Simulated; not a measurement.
# 1T-MgF2 monolayer in a perpendicular field

Aim: how the 1T-MgF2 monolayer screens a field along its normal, and what the field does to its bands. A positive field points along +c.

Program: an electronic-structure code. Level of theory: plane-wave DFT, PBE-D3(BJ), built-in PAW. Results are calculated unless marked as measured.

Most raw output is cut from this account.

### Step 1. Starting point

The cell holds 3 atoms: 2 F and 1 Mg. Cell: a = 3.100 Å, b = 3.100 Å, c = 34.589 Å, α = 90.0°, β = 90.0°, γ = 120.0°. Vacuum lies along c.

As a file:

```cif
data_structure
_symmetry_space_group_name_H-M 'P 1'
_symmetry_Int_Tables_number 1
_cell_length_a 3.1000
_cell_length_b 3.1000
_cell_length_c 34.5889
_cell_angle_alpha 90.000
_cell_angle_beta 90.000
_cell_angle_gamma 120.000
_cell_volume 287.87
loop_
_atom_site_label
_atom_site_type_symbol
_atom_site_fract_x
_atom_site_fract_y
_atom_site_fract_z
_atom_site_occupancy
F1 F 0.66667 0.33333 0.47414 1
Mg2 Mg 0.00000 0.00000 0.50000 1
F3 F 0.33333 0.66667 0.52586 1
```

### Step 2. Relaxation

The starting cell is a guess, so the in-plane lattice and the atoms are relaxed first, with the slab cut off from its images along the normal.

input.yaml reads:

```yaml
crystal:
  lattice:
    - [3.1, 0.0, 0.0]
    - [-1.55, 2.6846787517, 0.0]
    - [0.0, 0.0, 34.5888543835]
  atoms:
    - { symbol: F, position: [0.6666666667, 0.3333333333, 0.4741411733] }
    - { symbol: Mg, position: [0.0, 0.0, 0.5] }
    - { symbol: F, position: [0.3333333333, 0.6666666667, 0.5258588267] }
  periodic: [true, true, false]
kpoints:
  mp_grid: { grid: [12, 12, 1] }
hamiltonian:
  xc: pbe
  dispersion: d3bj
scf:
  occupations: { method: fermi_dirac, width: 0.05 }
  convergence: { dr2_threshold: 1.0e-09 }
relax:
  f_tol: 0.004
  max_steps: 90
  cell: {}
output:
  write_potential: true
  write_density: true
  volumetric_format: npy
```

Launch:

```bash
$ dft run input.yaml --threads 2 --pin off --max-ram 3072MiB --backend cpu --events-out ev --progress --plain --runs-dir out
```

Elapsed: 5.6 s, on 2 threads of AMD EPYC 9R45, shared host; peak memory 0.58 GiB; 10 s of CPU time.

Step by step:

```
step  energy less that of the first step (eV)  largest force component (eV/Å)  volume (Å³)
   1                                   0.0000                          0.5291       287.87
   2                                  -0.0232                          0.2064       285.50
   3                                  -0.0272                          0.0194       285.49
   4                                  -0.0269                          0.0015       286.61
   5                                  -0.0268                          0.0001       286.92
  6*                                  -0.0263                          0.0001       286.92
```

Relaxation steps marked * repeat the geometry before them on a plane-wave basis chosen anew for their cell, so energy and pressure can jump there.

Forces are held to the 12 operations that the run works with; a distortion that breaks them can't arise in this run.

```
cell as run  before  after  change
      a (Å)   3.100  3.095  -0.2 %
      b (Å)   3.100  3.095  -0.2 %
```

The atoms that moved most (Å, along periodic axes as changes of fractional coordinates times the final cell, across vacuum about the mean position):

```
atom     dx     dy      dz  length
  F1  0.000  0.000  -0.052   0.052
  F3  0.000  0.000   0.052   0.052
```

The relaxed structure:

```xyz
3
Lattice="3.0949 0.0000 0.0000 -1.5475 2.6803 0.0000 0.0000 0.0000 34.5889" Properties=species:S:1:pos:R:3
F     1.5475    0.8934   16.3480
Mg    0.0000    0.0000   17.2944
F     0.0000    1.7868   18.2408
```

Numbers from this step:

```
gap on the k-mesh : 7.501 eV
```

The lattice constant a goes from 3.100 to 3.095 Å.

### Step 3. Atoms held, field 0

A sawtooth potential applies the field, turning back in the middle of the vacuum. With the dipole correction the typed value is the field outside the slab. The induced dipole is small, so the SCF threshold is tight.

The cell differs from the one that the last finished run ended in (c 34.589 → 19.893 Å).

input.yaml reads:

```yaml
crystal:
  lattice:
    - [3.0949034823, 0.0, 0.0]
    - [-1.5474517412, 2.680265038, 0.0]
    - [0.0, 0.0, 19.8928448811]
  atoms:
    - { symbol: F, position: [0.6666666667, 0.3333333333, 0.4524239773] }
    - { symbol: Mg, position: [0.0, 0.0, 0.5] }
    - { symbol: F, position: [0.3333333333, 0.6666666667, 0.5475760227] }
kpoints:
  mp_grid: { grid: [18, 18, 1] }
  band_path:
    path: [[0, 0, 0], [0.5, 0, 0], [0.33333333, 0.33333333, 0], [0, 0, 0]]
    npoints: 16
hamiltonian:
  xc: pbe
  dispersion: d3bj
scf:
  occupations: { method: fermi_dirac, width: 0.02585 }
  convergence: { dr2_threshold: 1.0e-10 }
efield:
  axis: 3
  dipole_correction: true
  ramp_position: 0.97
  ramp_width: 0.06
  amplitude: 0
output:
  dos: { projected: true, e_range: [-6, 5] }
  write_potential: true
  write_density: true
  volumetric_format: npy
  elf: true
```

It took 2.7 s on 2 threads; peak memory 0.54 GiB.

This step gave:

```yaml
dipole_along_the_normal: 1.89e-7 e·Å
gap_along_the_path: 7.498 eV
smallest_direct_gap_along_the_path: 7.740 eV
ionisation_energy_upper_face: 9.776 eV
electron_affinity_upper_face: 2.278 eV
gap_the_smaller_of_path_and_mesh: 7.498 eV
```

Running mean over a fixed 2.5 Å (it still follows the layers) of the planar mean; the ramp of the sawtooth is left out. Electron's electrostatic potential energy less the Fermi level against z:

```
z (Å)  electron's electrostatic potential energy less the Fermi level (eV)
  3.0                                                                 5.98
  3.5                                                                 5.98
  4.0                                                                 5.98
  4.5                                                                 5.98
  5.0                                                                 5.98
  5.5                                                                 5.98
  6.0                                                                 5.97
  6.5                                                                 5.96
  7.0                                                                 5.84
  7.5                                                                 4.93
  8.0                                                                 2.69
  8.5                                                               -0.144
  9.0                                                                -3.48
  9.5                                                                -6.06
 10.0                                                                -7.19
 10.5                                                                -5.57
 11.0                                                                -2.81
 11.5                                                                0.535
 12.0                                                                 3.23
 12.5                                                                 5.26
 13.0                                                                 5.89
 13.5                                                                 5.96
 14.0                                                                 5.97
 14.5                                                                 5.98
 15.0                                                                 5.98
 15.5                                                                 5.98
 16.0                                                                 5.98
 16.5                                                                 5.98
 17.0                                                                 5.98
```

The density of states has structure finer than the step of the table below, so its rows give means over 0.25 eV, whole bins alone (the curve runs from -6 to 5 eV). Peaks (eV: height): -5.970: 16.3, -5.170: 5.79, -4.540: 13.0, -4.370: 19.5, -3.820: 17.2.

Density of states against energy, zero at the Fermi level of the run, which the smearing sets inside the gap; means over each step:

energy (eV), density of states (states/eV a cell) and a bar:
```
    -5.75        3.3 #############
    -5.50        2.2 #########
    -5.25        3.7 ##############
    -5.00        2.6 ##########
    -4.75        2.0 ########
    -4.50        7.7 ##############################
    -4.25        6.9 ###########################
    -4.00        4.6 ##################
    -3.75        3.3 #############
    -3.50        0.0 
    -3.25        0.0 
    -3.00        0.0 
    -2.75        0.0 
    -2.50        0.0 
    -2.25        0.0 
    -2.00        0.0 
    -1.75        0.0 
    -1.50        0.0 
    -1.25        0.0 
    -1.00        0.0 
    -0.75        0.0 
    -0.50        0.0 
    -0.25        0.0 
     0.00        0.0 
     0.25        0.0 
     0.50        0.0 
     0.75        0.0 
     1.00        0.0 
     1.25        0.0 
     1.50        0.0 
     1.75        0.0 
     2.00        0.0 
     2.25        0.0 
     2.50        0.0 
     2.75        0.0 
     3.00        0.0 
     3.25        0.0 
     3.50        0.0 
     3.75        0.1 
     4.00        0.2 #
     4.25        0.2 #
     4.50        0.2 #
     4.75        0.3 #
```

Projected DOS per atom over height of the atomic layer and energy from the Fermi level. Layers: F Mg F from below.

Ten even steps from '0' (0.00 states/eV) to '9' (2.91 states/eV), each cell a mean:
```
000
000
000
000
000
000
000
000
000
000
000
000
000
000
000
000
000
505
909
505
505
707
```
Columns: height of the atomic layer (Å) from 9 to 10.9; rows upwards: energy from the Fermi level (eV) from -5.96 to 4.93.

Electronic bands along the path, in eV, zero at the Fermi level of the run, which the smearing sets inside the gap:

```
  point  band 9  band 10  band 11  band 12  band 13  band 14  band 15  band 16
      Γ   -4.82    -4.18    -4.18    -4.04     3.70     5.22     5.94     6.66
halfway   -5.00    -4.64    -4.29    -3.81     5.49     6.46     7.26     7.98
      M   -5.16    -4.39    -4.32    -4.07     8.79     9.09     9.71     9.94
halfway   -5.51    -4.64    -4.21    -4.02     9.34     9.37     9.99    10.36
      K   -5.96    -4.85    -4.07    -4.07     9.84    10.36    10.36    10.67
halfway   -5.22    -4.53    -4.40    -3.80     6.00     6.87     7.69     8.41
      Γ   -4.82    -4.18    -4.18    -4.04     3.70     5.22     5.94     6.66
```

Valence density in the ca plane at fractional y = 0.000, with atoms of Mg within 0.2 Å of it. It is the smooth field of the valence electrons, not physical close to the nuclei.

Ten steps, logarithmic in the rise over the least value, from '0' (0 e/Å³) to '9' (22 e/Å³), each cell a mean:
```
00000000000000000000005884000000000000000000
00000000000000000000001331000000000000000000
00000000000000000000111111110000000000000000
00000000000000000000121111210000000000000000
00000000000000000000111111110000000000000000
00000000000000000000011111100000000000000000
00000000000000000000003663000000000000000000
00000000000000000000016996000000000000000000
```
Columns run along c (16.0 Å, from fractional 0.07 to 0.88 of the cell), rows up along a (3.1 Å). Atoms in or near the plane, at fractional coordinates: Mg at (0.50, 0.00).

Electrostatic potential energy in the ca plane at fractional y = 0.000, with atoms of Mg within 0.2 Å of it. With pseudopotentials it is smooth inside the atoms' cores, unlike the true potential.

Ten even steps from '0' (-23 eV) to '9' (2 eV), each cell a mean:
```
99999999999999999998740000579999999999999999
99999999999999999999863114789999999999999999
99999999999999999999887667899999999999999999
99999999999999999999988888899999999999999999
99999999999999999999987777899999999999999999
99999999999999999999875446789999999999999999
99999999999999999999851001689999999999999999
99999999999999999998740000479999999999999999
```
Columns run along c (16.0 Å, from fractional 0.07 to 0.88 of the cell; values clipped at the 3rd and 97th percentile), rows up along a (3.1 Å). Atoms in or near the plane, at fractional coordinates: Mg at (0.50, 0.00).

ELF in the ca plane at fractional y = 0.000, with atoms of Mg within 0.2 Å of it. It is the smooth field of the valence electrons, not physical close to the nuclei.

Values, 5 rows by 16 columns, each cell a mean:
```
0.00 0.00 0.00 0.00 0.00 0.00 0.01 0.04 0.30 0.13 0.02 0.00 0.00 0.00 0.00 0.00
0.00 0.00 0.00 0.00 0.00 0.00 0.08 0.38 0.11 0.33 0.20 0.01 0.00 0.00 0.00 0.00
0.00 0.00 0.00 0.00 0.00 0.00 0.14 0.55 0.20 0.51 0.31 0.02 0.00 0.00 0.00 0.00
0.00 0.00 0.00 0.00 0.00 0.00 0.05 0.25 0.12 0.21 0.13 0.01 0.00 0.00 0.00 0.00
0.00 0.00 0.00 0.00 0.00 0.00 0.00 0.03 0.33 0.16 0.01 0.00 0.00 0.00 0.00 0.00
```
Columns run along c (16.0 Å, from fractional 0.07 to 0.88 of the cell), rows up along a (3.1 Å). Atoms in or near the plane, at fractional coordinates: Mg at (0.50, 0.00).

The gap is 7.50 eV, with the valence edge 9.78 eV and the conduction edge 2.28 eV under the upper vacuum level.

### Step 4. Single point, field 0.1 V/Å

input.yaml: that of step 3 with these lines changed.

```diff
@@ -25,5 +25,4 @@
   ramp_width: 0.06
-  amplitude: 0
+  amplitude: 0.1
 output:
-  dos: { projected: true, e_range: [-6, 5] }
   write_potential: true
@@ -31,2 +30 @@
   volumetric_format: npy
-  elf: true
```

Elapsed: 2.9 s, on 2 threads; peak memory 0.51 GiB; 5.7 s of CPU time.

The dipole is 0.00945 e·Å, and the gap 7.489 eV.

### Step 5. Atoms held, field -0.1 V/Å

input.yaml: that of step 4 with these lines changed.

```diff
@@ -25,3 +25,3 @@
   ramp_width: 0.06
-  amplitude: 0.1
+  amplitude: -0.1
 output:
```

Wall time 2.8 s (2 threads); peak memory 0.5 GiB.

The dipole is -0.00945 e·Å, and the gap 7.489 eV.

### Step 6. Response, atoms held

This step: plane-wave DFT, PBE-D3(BJ), built-in PAW; response to a field along the normal, atoms held.

The dipoles give the slope, and the difference of two potentials shows where the field is screened.

This step gave:

* equivalent conductor thickness p/(ε₀AE): 2.061 Å
* distance between the outer atoms: 1.893 Å

Dipole of the cell against applied field:

```
applied field (V/Å)  dipole of the cell (e·Å)
            -0.1000                  -0.00945
             0.0000                    1.9e-7
             0.1000                   0.00945
```

Local field over the applied field, running mean. From the potentials at -0.1 and 0.1 V/Å; running mean over 2.5 Å. Table of local field over applied field by z:

```
z (Å)  local field over applied field
 4.13                           1.000
 4.57                           1.000
 4.86                           1.000
 5.30                           0.999
 5.75                           0.998
 6.19                           0.993
 6.48                           0.984
 6.93                           0.954
 7.37                           0.885
 7.81                           0.789
 8.10                           0.720
 8.55                           0.624
 8.99                           0.542
 9.28                           0.491
 9.73                           0.443
10.17                           0.443
10.61                           0.491
10.90                           0.542
11.35                           0.624
11.79                           0.720
12.08                           0.789
12.53                           0.885
12.97                           0.954
13.41                           0.984
13.70                           0.993
14.15                           0.998
14.59                           0.999
15.03                           1.000
15.32                           1.000
15.77                           1.000
```

Electrons, planar mean, per unit field. The induced electron density by z:

z (Å), induced electron density (e/Å³ per V/Å) and a bar from the least value:
```
     4.13    0.00000 ###############
     4.42    0.00000 ###############
     4.72    0.00000 ###############
     5.01    0.00000 ###############
     5.45    0.00000 ###############
     5.75    0.00001 ###############
     6.04    0.00002 ###############
     6.34    0.00004 ###############
     6.63    0.00008 ###############
     6.93    0.00019 ################
     7.22    0.00040 #################
     7.52    0.00081 ###################
     7.96    0.00205 #########################
     8.25    0.00309 ##############################
     8.55    0.00275 ############################
     8.84    0.00035 #################
     9.14    0.00101 ####################
     9.43   -0.00086 ###########
     9.73   -0.00089 ###########
    10.17    0.00089 ###################
    10.46    0.00086 ###################
    10.76   -0.00101 ##########
    11.05   -0.00035 #############
    11.35   -0.00275 ##
    11.64   -0.00309 
    11.94   -0.00205 #####
    12.38   -0.00081 ###########
    12.67   -0.00040 #############
    12.97   -0.00019 ##############
    13.26   -0.00008 ###############
    13.56   -0.00004 ###############
    13.85   -0.00002 ###############
    14.15   -0.00001 ###############
    14.44    0.00000 ###############
    14.88    0.00000 ###############
    15.18    0.00000 ###############
    15.47    0.00000 ###############
    15.77    0.00000 ###############
```

The smaller of the gaps on the path and on the k-mesh, counted as 0 under 0.03 eV; in a wide-gap layer a fall can come from a state in the tilted vacuum. The gap stays at 7.49 eV for applied field from -0.1 to 0.1 V/Å.

By hand: between -0.1 and 0.1 V/Å the dipole changes by 0.01890 e·Å, a slope of 0.09450 e·Å²/V. A perfect conductor of thickness t has p = ε₀AEt, so t = 180.95 × 0.09450 / 8.295 = 2.06 Å (e/ε₀ = 180.95 V·Å, A in Å²).

The induced dipole is that of a conductor 2.06 Å thick.

### Step 7. Outcome

```
gap without field                          : 7.50 eV
ionisation energy, upper face              : 9.78 eV
electron affinity, upper face              : 2.28 eV
equivalent conductor thickness, atoms held : 2.06 Å
```

In words: The induced dipole equals that of a perfect conductor 2.06 Å thick, while the outer atoms lie 1.89 Å apart; an out-of-plane ε follows only once a thickness t is chosen, by 1 − 1/ε = 2.06 Å / t. The gap stays within 0.01 eV of 7.50 eV over the fields run, up to 0.1 V/Å in size. Semilocal functionals give gaps that are too small, and excitons are not included.

[Logs are printed without paths, hosts, clocks, repeated set-up lines and the standing remarks that a program may print on its own settings, such as how far it seeks lower states.]

[Hosts, paths, dates, database ids (printed as entryN), source tags and the programs' standing remarks are cut or masked in the printed files.]

[Maps of the electrostatic potential energy from the program leave out the sawtooth potential of an applied field or a dipole correction, so their vacuum need not be flat; planar profiles and work functions include it.]
